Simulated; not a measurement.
# C on W(110): change of the work function, part 2 of 5

How does C on the hollow site change the work function of W(110) as the layer fills?

Plane-wave DFT, PBE-D3(BJ), built-in PAW.

So far, work function, upper face (eV): step 2 (the clean slab) 4.83.

### Step 3. The covered slab, k-mesh 4×4×1, coverage 0.111 ML

System of this step: W36C (C/W(110)). The cell holds 37 atoms: 36 W and 1 C. Cell: a = 8.210 Å, b = 8.210 Å, c = 26.486 Å, α = 90.0°, β = 90.0°, γ = 70.5°. Vacuum lies along c.

The clean slab as it ended is repeated in the plane and the adsorbate is set on one face; the cell's size fixes the coverage, and the k-mesh shrinks with it to keep the sampling density about even. Adsorbate and upper layers relax, since the dipole depends on the height.

The input, input.yaml:

```yaml
crystal:
  lattice:
    - [6.7033722855, -4.74, 0.0]
    - [6.7033722855, 4.74, 0.0]
    - [0.0, 0.0, 26.4858012789]
  atoms:
    - { symbol: W, position: [0.0, 0.0, 0.3398047091] }
    - { symbol: W, position: [0.1666666667, 0.1666666667, 0.4241690599] }
    - { symbol: W, position: [0.0, 0.0, 0.5088985594] }
    - { symbol: W, position: [0.1666666667, 0.1666666667, 0.5910312526] }
    - { symbol: W, position: [0.0, 0.3333333333, 0.3398047091] }
    - { symbol: W, position: [0.1666666667, 0.5, 0.4241690599] }
    - { symbol: W, position: [0.0, 0.3333333333, 0.5088985594] }
    - { symbol: W, position: [0.1666666667, 0.5, 0.5910312526] }
    - { symbol: W, position: [0.0, 0.6666666667, 0.3398047091] }
    - { symbol: W, position: [0.1666666667, 0.8333333333, 0.4241690599] }
    - { symbol: W, position: [0.0, 0.6666666667, 0.5088985594] }
    - { symbol: W, position: [0.1666666667, 0.8333333333, 0.5910312526] }
    - { symbol: W, position: [0.3333333333, 0.0, 0.3398047091] }
    - { symbol: W, position: [0.5, 0.1666666667, 0.4241690599] }
    - { symbol: W, position: [0.3333333333, 0.0, 0.5088985594] }
    - { symbol: W, position: [0.5, 0.1666666667, 0.5910312526] }
    - { symbol: W, position: [0.3333333333, 0.3333333333, 0.3398047091] }
    - { symbol: W, position: [0.5, 0.5, 0.4241690599] }
    - { symbol: W, position: [0.3333333333, 0.3333333333, 0.5088985594] }
    - { symbol: W, position: [0.5, 0.5, 0.5910312526] }
    - { symbol: W, position: [0.3333333333, 0.6666666667, 0.3398047091] }
    - { symbol: W, position: [0.5, 0.8333333333, 0.4241690599] }
    - { symbol: W, position: [0.3333333333, 0.6666666667, 0.5088985594] }
    - { symbol: W, position: [0.5, 0.8333333333, 0.5910312526] }
    - { symbol: W, position: [0.6666666667, 0.0, 0.3398047091] }
    - { symbol: W, position: [0.8333333333, 0.1666666667, 0.4241690599] }
    - { symbol: W, position: [0.6666666667, 0.0, 0.5088985594] }
    - { symbol: W, position: [0.8333333333, 0.1666666667, 0.5910312526] }
    - { symbol: W, position: [0.6666666667, 0.3333333333, 0.3398047091] }
    - { symbol: W, position: [0.8333333333, 0.5, 0.4241690599] }
    - { symbol: W, position: [0.6666666667, 0.3333333333, 0.5088985594] }
    - { symbol: W, position: [0.8333333333, 0.5, 0.5910312526] }
    - { symbol: W, position: [0.6666666667, 0.6666666667, 0.3398047091] }
    - { symbol: W, position: [0.8333333333, 0.8333333333, 0.4241690599] }
    - { symbol: W, position: [0.6666666667, 0.6666666667, 0.5088985594] }
    - { symbol: W, position: [0.8333333333, 0.8333333333, 0.5910312526] }
    - { symbol: C, position: [0.28, 0.28, 0.6601952909] }
kpoints:
  mp_grid: { grid: [4, 4, 1] }
hamiltonian:
  xc: pbe
  dispersion: d3bj
scf:
  occupations: { method: fermi_dirac, width: 0.1 }
  convergence: { dr2_threshold: 1.0e-08 }
efield:
  axis: 3
  dipole_correction: true
  ramp_position: 0.97
  ramp_width: 0.06
relax:
  f_tol: 0.02
  max_steps: 60
  constraints:
    - { sites: [0, 1, 4, 5, 8, 9, 12, 13, 16, 17, 20, 21, 24, 25, 28, 29, 32, 33] }
output:
  bader: true
  write_potential: true
  write_density: true
  volumetric_format: npy
```

Launch:

```sh
$ dft run input.yaml --threads 4 --pin off --max-ram 12288MiB --backend cpu --events-out ev --progress --plain --runs-dir out
```

Numbers of over 12 decimals in the logs are rounded to 6 here.

Log:

```text
[...]
Crystal: 37 atoms, lattice volume = 1683.119 Å³
Basis set: ecut = 420 eV, 32925 PW (Γ), exchange–correlation on 120×120×360 points (8 copies of the dense FFT grid, shifted against one another)
Bands: 305, of which v1, the nominal top of the filled ones, is band 254 counted from 1 (253 counted from 0)
Symmetry: 2 space group operations
[...]
k-points: 7 of 16 (time reversal used)
[...]
SCF iter   1: F=—  HF=-374095.516809 eV  |F-HF|=—  |Δ(HF+E_count)|=         —  Δρ=9.44e-3  dr2=1.80e1  ethr=1.77e-3  p=-0.168 e·Å  D=-1.81e-2 V/Å  ΔV_dip=0.48 eV  dr2_dipole=6.71e-2  V_vac-E_F(+/−)=5.51/5.03 eV  ⟨swp⟩=11.0  Hψ=11227  notcnv=0
[...]
SCF iter  11: F=-374094.691171 eV  HF=-374094.691171 eV  |F-HF|=8.73e-9  |Δ(HF+E_count)|=   8.79e-9  Δρ=1.79e-7  dr2=9.21e-10  ethr=1.97e-12  p=-0.156 e·Å  D=-1.68e-2 V/Å  ΔV_dip=0.44 eV  dr2_dipole=5.26e-14  V_vac-E_F(+/−)=5.36/4.91 eV  ⟨swp⟩=11.0  Hψ=14611  notcnv=0
SCF 1 converged in 11 iterations: F = -374094.691171 eV  dr2 = 9.21e-10
[...]
relax step   1: F+E_penalty+E_count = -374094.69117148 eV  Δ(F+E_penalty+E_count) = +0.000e0 eV  max|allowed force component| = 4.917e0 eV/Å  Δτ_max = 0.0000 Å  (11 SCF iters, accepted)
[...]
SCF iter   9: F=-374095.975201 eV  HF=-374095.975201 eV  |F-HF|=6.76e-8  |Δ(HF+E_count)|=   1.36e-7  Δρ=5.80e-7  dr2=8.79e-9  ethr=1.97e-12  p=-0.122 e·Å  D=-1.31e-2 V/Å  ΔV_dip=0.35 eV  dr2_dipole=6.14e-11  V_vac-E_F(+/−)=5.26/4.91 eV  ⟨swp⟩=12.1  Hψ=16186  notcnv=0
SCF 2 converged in 9 iterations: F = -374095.975201 eV  dr2 = 8.79e-9
relax step   2: F+E_penalty+E_count = -374095.97520136 eV  Δ(F+E_penalty+E_count) = -1.284e0 eV  max|allowed force component| = 4.232e0 eV/Å  Δτ_max = 0.1949 Å  (9 SCF iters, accepted)
SCF iter   1: F=—  HF=-374096.868087 eV  |F-HF|=—  |Δ(HF+E_count)|=         —  Δρ=4.53e-3  dr2=6.10e-1  ethr=1.93e-3  p=-0.122 e·Å  D=-1.31e-2 V/Å  ΔV_dip=0.35 eV  dr2_dipole=1.82e-2  V_vac-E_F(+/−)=5.26/4.91 eV  ⟨swp⟩=4.1  Hψ=4004  notcnv=0
[...]
SCF iter   9: F=-374096.747144 eV  HF=-374096.747144 eV  |F-HF|=4.27e-8  |Δ(HF+E_count)|=   5.20e-8  Δρ=5.16e-7  dr2=8.10e-9  ethr=1.97e-12  p=-0.078 e·Å  D=-8.34e-3 V/Å  ΔV_dip=0.22 eV  dr2_dipole=4.66e-11  V_vac-E_F(+/−)=5.12/4.90 eV  ⟨swp⟩=12.1  Hψ=16595  notcnv=0
SCF 3 converged in 9 iterations: F = -374096.747144 eV  dr2 = 8.10e-9
[...]
relax step   3: F+E_penalty+E_count = -374096.74714442 eV  Δ(F+E_penalty+E_count) = -7.719e-1 eV  max|allowed force component| = 2.110e0 eV/Å  Δτ_max = 0.1950 Å  (9 SCF iters, accepted)
[...]
relax step   4: F+E_penalty+E_count = -374097.09178575 eV  Δ(F+E_penalty+E_count) = -3.446e-1 eV  max|allowed force component| = 7.687e-1 eV/Å  Δτ_max = 0.1949 Å  (9 SCF iters, accepted)
[...]
relax step   5: F+E_penalty+E_count = -374097.22669215 eV  Δ(F+E_penalty+E_count) = -1.349e-1 eV  max|allowed force component| = 4.332e-1 eV/Å  Δτ_max = 0.1985 Å  (9 SCF iters, accepted)
[...]
relax step   6: F+E_penalty+E_count = -374097.29272914 eV  Δ(F+E_penalty+E_count) = -6.604e-2 eV  max|allowed force component| = 4.238e-1 eV/Å  Δτ_max = 0.2000 Å  (9 SCF iters, accepted)
[...]
relax step   7: F+E_penalty+E_count = -374097.32140219 eV  Δ(F+E_penalty+E_count) = -2.867e-2 eV  max|allowed force component| = 2.442e-1 eV/Å  Δτ_max = 0.1510 Å  (10 SCF iters, accepted)
[...]
relax step   8: F+E_penalty+E_count = -374097.32845867 eV  Δ(F+E_penalty+E_count) = -7.056e-3 eV  max|allowed force component| = 1.011e-1 eV/Å  Δτ_max = 0.1075 Å  (9 SCF iters, accepted)
[...]
relax step   9: F+E_penalty+E_count = -374097.33344681 eV  Δ(F+E_penalty+E_count) = -4.988e-3 eV  max|allowed force component| = 2.286e-2 eV/Å  Δτ_max = 0.0467 Å  (8 SCF iters, accepted)
SCF iter   1: F=—  HF=-374097.332473 eV  |F-HF|=—  |Δ(HF+E_count)|=         —  Δρ=2.27e-4  dr2=8.41e-4  ethr=1.91e-6  p=-0.025 e·Å  D=-2.66e-3 V/Å  ΔV_dip=0.07 eV  dr2_dipole=2.60e-5  V_vac-E_F(+/−)=4.96/4.89 eV  ⟨swp⟩=3.0  Hψ=3914  notcnv=0
[...]
SCF iter   6: F=-374097.333615 eV  HF=-374097.333615 eV  |F-HF|=4.18e-8  |Δ(HF+E_count)|=   1.72e-7  Δρ=6.31e-7  dr2=9.87e-9  ethr=1.97e-12  p=-0.023 e·Å  D=-2.50e-3 V/Å  ΔV_dip=0.07 eV  dr2_dipole=3.95e-10  V_vac-E_F(+/−)=4.96/4.89 eV  ⟨swp⟩=9.7  Hψ=17120  notcnv=0
SCF 10 converged in 6 iterations: F = -374097.333615 eV  dr2 = 9.87e-9
relax step  10: F+E_penalty+E_count = -374097.33361524 eV  Δ(F+E_penalty+E_count) = -1.684e-4 eV  max|allowed force component| = 1.043e-2 eV/Å  Δτ_max = 0.0071 Å  (6 SCF iters, accepted)
NSCF: frozen V_eff on 7 k-points
[...]
SCF converged after 6 iterations
Free energy (F): -374097.333615 eV
[...]
Internal energy: -374096.494089 eV  (E = F + TS)
E sigma→0 (E₀):  -374096.913852 eV
Entropy (-TS):   -0.839527 eV (-22.690 meV/atom)
Fermi energy:    4.535825 eV
Dipole field:    D = -0.002512 V/Å  (p = -0.023362 e·Å, saw-weighted, corrected)
Work function:   Φ+ = 4.9597 eV   Φ− = 4.8931 eV
[...]
--- Forces (eV/Å), atoms counted from 1 ---
  atom   1  W     -0.02570367     0.00000000     0.59081092
  atom   2  W     -0.00004255     0.00000000    -0.38087443
  atom   3  W     -0.00023774     0.00000000    -0.00293929
  atom   4  W     -0.00917252     0.00000000     0.00570693
  atom   5  W      0.01587019    -0.04908017     0.49680674
  atom   6  W     -0.00023185     0.03398152    -0.59000739
  atom   7  W     -0.00167879    -0.00053848    -0.00187002
  atom   8  W      0.00061546    -0.00094182    -0.00029394
  atom   9  W      0.00000673    -0.10849914     0.48255409
  atom  10  W      0.15071868    -0.00251630    -0.52207179
  atom  11  W      0.00008444     0.00183485    -0.00310400
  atom  12  W      0.00036807     0.00487399     0.00113568
  atom  13  W      0.01587019     0.04908017     0.49680674
  atom  14  W     -0.00023185    -0.03398152    -0.59000739
  atom  15  W     -0.00167879     0.00053848    -0.00187002
  atom  16  W      0.00061546     0.00094182    -0.00029394
  atom  17  W      0.00003620     0.00000000     0.48709466
  atom  18  W     -0.00038880     0.00000000    -0.38108095
  atom  19  W     -0.00052962     0.00000000     0.00073866
  atom  20  W      0.01042939     0.00000000     0.00416102
  atom  21  W     -0.01588919    -0.04918319     0.49678018
  atom  22  W     -0.15129447     0.00265892    -0.52216063
  atom  23  W      0.00099669    -0.00079222    -0.00136425
  atom  24  W     -0.00003537    -0.00482969     0.00166217
  atom  25  W      0.00000673     0.10849914     0.48255409
  atom  26  W      0.15071868     0.00251630    -0.52207179
  atom  27  W      0.00008444    -0.00183485    -0.00310400
  atom  28  W      0.00036807    -0.00487399     0.00113568
  atom  29  W     -0.01588919     0.04918319     0.49678018
  atom  30  W     -0.15129447    -0.00265892    -0.52216063
  atom  31  W      0.00099669     0.00079222    -0.00136425
  atom  32  W     -0.00003537     0.00482969     0.00166217
  atom  33  W      0.02568615     0.00000000     0.59074730
  atom  34  W     -0.00034921     0.00000000    -0.58401021
  atom  35  W      0.00054798     0.00000000    -0.00290895
  atom  36  W      0.00098168     0.00000000     0.00161064
  atom  37  C     -0.00033078     0.00000000    -0.00514647
  max |Σ_I F_I| component: 4.35e-5 eV/Å
--- Band table (eV; the first three rows and the last of 7) ---
  k-point 0: bands = [... 250 lower, 4.2213, 4.3277, 4.3368, 4.5607, 4.7366, 5.0023, 5.0032, 5.2897, ... 47 higher]
  k-point 1: bands = [... 250 lower, 4.3868, 4.4633, 4.5458, 4.5732, 4.6624, 4.6852, 4.7810, 4.8618, ... 47 higher]
  k-point 2: bands = [... 250 lower, 4.3791, 4.5192, 4.5420, 4.5887, 4.6966, 4.7140, 4.7611, 4.7923, ... 47 higher]
  k-point 6: bands = [... 250 lower, 3.9593, 3.9721, 4.0672, 4.1360, 4.3472, 4.4118, 4.4579, 4.5036, ... 47 higher]
--- Relaxed structure (10 steps of the walk, 10 accepted, 0 SCFs on fresh bases) ---
  F+E_penalty+E_count = -374097.33361524 eV   max|allowed force component| = 1.043e-2 eV/Å
  atoms:
    - { symbol: W, position: [0.0, 0.0, 0.339805] }
    - { symbol: W, position: [0.1666666667, 0.1666666667, 0.4241690599] }
    - { symbol: W, position: [0.00208241, 0.00208241, 0.509228] }
    - { symbol: W, position: [0.173207, 0.173207, 0.594118] }
    - { symbol: W, position: [-2.7755575615628914e-17, 0.333333, 0.339805] }
    - { symbol: W, position: [0.166667, 0.5, 0.4241690599] }
    - { symbol: W, position: [0.000402319, 0.334928, 0.509450] }
    - { symbol: W, position: [0.155560, 0.511072, 0.591693] }
    - { symbol: W, position: [0.0, 0.6666666667, 0.339805] }
    - { symbol: W, position: [0.166667, 0.8333333333, 0.4241690599] }
    - { symbol: W, position: [-0.00350139, 0.670153, 0.507523] }
    - { symbol: W, position: [0.167228, 0.838790, 0.591097] }
    - { symbol: W, position: [0.333333, -2.7755575615628914e-17, 0.339805] }
    - { symbol: W, position: [0.5, 0.166667, 0.4241690599] }
    - { symbol: W, position: [0.334928, 0.000402319, 0.509450] }
    - { symbol: W, position: [0.511072, 0.155560, 0.591693] }
    - { symbol: W, position: [0.3333333333, 0.3333333333, 0.339805] }
    - { symbol: W, position: [0.5, 0.5, 0.4241690599] }
    - { symbol: W, position: [0.333331, 0.333331, 0.508271] }
    - { symbol: W, position: [0.493423, 0.493423, 0.594125] }
    - { symbol: W, position: [0.333333, 0.6666666667, 0.339805] }
    - { symbol: W, position: [0.500000, 0.833333, 0.4241690599] }
    - { symbol: W, position: [0.331723, 0.666257, 0.509450] }
    - { symbol: W, position: [0.499411, 0.827843, 0.591096] }
    - { symbol: W, position: [0.6666666667, 0.0, 0.339805] }
    - { symbol: W, position: [0.8333333333, 0.166667, 0.4241690599] }
    - { symbol: W, position: [0.670153, -0.00350139, 0.507523] }
    - { symbol: W, position: [0.838790, 0.167228, 0.591097] }
    - { symbol: W, position: [0.6666666667, 0.333333, 0.339805] }
    - { symbol: W, position: [0.833333, 0.500000, 0.4241690599] }
    - { symbol: W, position: [0.666257, 0.331723, 0.509450] }
    - { symbol: W, position: [0.827843, 0.499411, 0.591096] }
    - { symbol: W, position: [0.6666666667, 0.6666666667, 0.339805] }
    - { symbol: W, position: [0.8333333333, 0.8333333333, 0.4241690599] }
    - { symbol: W, position: [0.664568, 0.664568, 0.509228] }
    - { symbol: W, position: [0.833314, 0.833314, 0.589686] }
    - { symbol: C, position: [0.333330, 0.333330, 0.632437] }
--- Bader charges: 37 sites ---
  site symbol  charge [e]  shift [e]
     0      W     -0.0578     0.0000
     1      W      0.0598     0.0000
     2      W      0.0617     0.0000
     3      W      0.2331     0.0006
     4      W     -0.0563     0.0000
     5      W      0.0620     0.0000
     6      W      0.0646     0.0000
     7      W      0.3115     0.0001
     8      W     -0.0591     0.0000
     9      W      0.0540     0.0000
    10      W      0.0164     0.0000
    11      W     -0.0640     0.0000
    12      W     -0.0563     0.0000
    13      W      0.0619     0.0000
    14      W      0.0646     0.0000
    15      W      0.3116     0.0001
    16      W     -0.0561     0.0000
    17      W      0.0599     0.0000
    18      W      0.0421     0.0000
    19      W      0.2333     0.0006
    20      W     -0.0563     0.0000
    21      W      0.0540     0.0000
    22      W      0.0646     0.0000
    23      W     -0.0641     0.0000
    24      W     -0.0591     0.0000
    25      W      0.0540     0.0000
    26      W      0.0164     0.0000
    27      W     -0.0641     0.0000
    28      W     -0.0564     0.0000
    29      W      0.0540     0.0000
    30      W      0.0646     0.0000
    31      W     -0.0641     0.0000
    32      W     -0.0578     0.0000
    33      W      0.0528     0.0000
    34      W      0.0616     0.0000
    35      W     -0.0288     0.0000
    36      C     -1.2581     0.0012
  estimated error of the sums over rays = 9.0e-4 e
```

Elapsed: 34 min, on 4 threads of Arm Neoverse V1, shared host; peak memory 9.3 GiB; 2.2 h of CPU time.

Relaxation path:

```csv
step,energy less that of the first step (eV),largest force component (eV/Å)
1,0.0000,4.9173
2,-1.2840,4.2321
3,-2.0560,2.1101
4,-2.4006,0.7687
5,-2.5355,0.4332
6,-2.6016,0.4238
7,-2.6302,0.2442
8,-2.6373,0.1011
9,-2.6423,0.0229
10,-2.6424,0.0104
```

The run keeps the 2 symmetry operations that it works with, so distortions that break them were not tested.

The atoms that moved most (Å):

| atom | dx | dy | dz | length |
| --- | --- | --- | --- | --- |
| C37 | 0.715 | 0.000 | -0.735 | 1.026 |
| W20 | -0.088 | 0.000 | 0.082 | 0.120 |
| W4 | 0.088 | 0.000 | 0.082 | 0.120 |
| W8 | 0.000 | 0.105 | 0.018 | 0.107 |
| W16 | 0.000 | -0.105 | 0.018 | 0.107 |
| W11 | 0.000 | 0.033 | -0.036 | 0.049 |
| W27 | 0.000 | -0.033 | -0.036 | 0.049 |
| W32 | -0.041 | 0.023 | 0.002 | 0.047 |

The relaxed structure:

```xyz
37
Lattice="6.7034 -4.7400 0.0000 6.7034 4.7400 0.0000 0.0000 0.0000 26.4858" Properties=species:S:1:pos:R:3
W     0.0000    0.0000    9.0000
W     2.2345    0.0000   11.2345
W     0.0279    0.0000   13.4873
W     2.3221    0.0000   15.7357
W     2.2345    1.5800    9.0000
W     4.4689    1.5800   11.2345
W     2.2478    1.5857   13.4932
W     4.4687    1.6851   15.6715
W     4.4689    3.1600    9.0000
W     6.7034    3.1600   11.2345
W     4.4688    3.1931   13.4422
W     6.7437    3.1832   15.6557
W     2.2345   -1.5800    9.0000
W     4.4689   -1.5800   11.2345
W     2.2478   -1.5857   13.4932
W     4.4687   -1.6851   15.6715
W     4.4689    0.0000    9.0000
W     6.7034    0.0000   11.2345
W     4.4689    0.0000   13.4620
W     6.6152    0.0000   15.7359
W     6.7034    1.5800    9.0000
W     8.9378    1.5800   11.2345
W     6.6898    1.5857   13.4932
W     8.8971    1.5568   15.6556
W     4.4689   -3.1600    9.0000
W     6.7034   -3.1600   11.2345
W     4.4688   -3.1931   13.4422
W     6.7437   -3.1832   15.6557
W     6.7034   -1.5800    9.0000
W     8.9378   -1.5800   11.2345
W     6.6898   -1.5857   13.4932
W     8.8971   -1.5568   15.6556
W     8.9378    0.0000    9.0000
W    11.1723    0.0000   11.2345
W     8.9097    0.0000   13.4873
W    11.1720    0.0000   15.6183
C     4.4689    0.0000   16.7506
```

Numbers from this step:

```yaml
energy_at_zero_smearing: -374096.9139 eV
work_function_upper_face: 4.960 eV
work_function_lower_face: 4.893 eV
dipole_along_the_normal: -0.02336 e·Å
step_between_the_vacuum_levels: 0.06652 eV
```

Running mean over 2.234 Å of the planar mean; the ramp of the sawtooth is left out. Electron's electrostatic potential energy less the Fermi level against z:

```csv
z (Å),electron's electrostatic potential energy less the Fermi level (eV)
3.5,4.89
4.0,4.89
4.5,4.89
5.0,4.88
5.5,4.85
6.0,4.75
6.5,4.41
7.0,3.27
7.5,-0.120
8.0,-5.75
8.5,-10.5
9.0,-12.2
9.5,-12.5
10.0,-12.6
10.5,-12.7
11.0,-12.7
11.5,-12.7
12.0,-12.7
12.5,-12.7
13.0,-12.7
13.5,-12.8
14.0,-12.9
14.5,-13.0
15.0,-12.9
15.5,-12.6
16.0,-11.8
16.5,-8.18
17.0,-2.46
17.5,2.03
18.0,4.00
18.5,4.70
19.0,4.89
19.5,4.94
20.0,4.95
20.5,4.96
21.0,4.96
21.5,4.96
22.0,4.96
22.5,4.96
23.0,4.96
```

The relaxation took 10 steps and lowered the energy by 2.6 eV; the largest force on the free atoms ends at 0.010 eV/Å.

The covered face has 4.96 eV, +0.13 eV against the clean one; the bare back face has moved by -0.01 eV, a measure of how thin the slab is.

(Part 2 of 5 ends here.)

[Logs are printed without paths, hosts, clocks, repeated set-up lines and the standing remarks that a program may print on its own settings, such as how far it seeks lower states.]

[Hosts, paths, dates, database ids (printed as entryN), source tags and the programs' standing remarks are cut or masked in the printed files.]

[Maps of the electrostatic potential energy from the program leave out the sawtooth potential of an applied field or a dipole correction, so their vacuum need not be flat; planar profiles and work functions include it.]
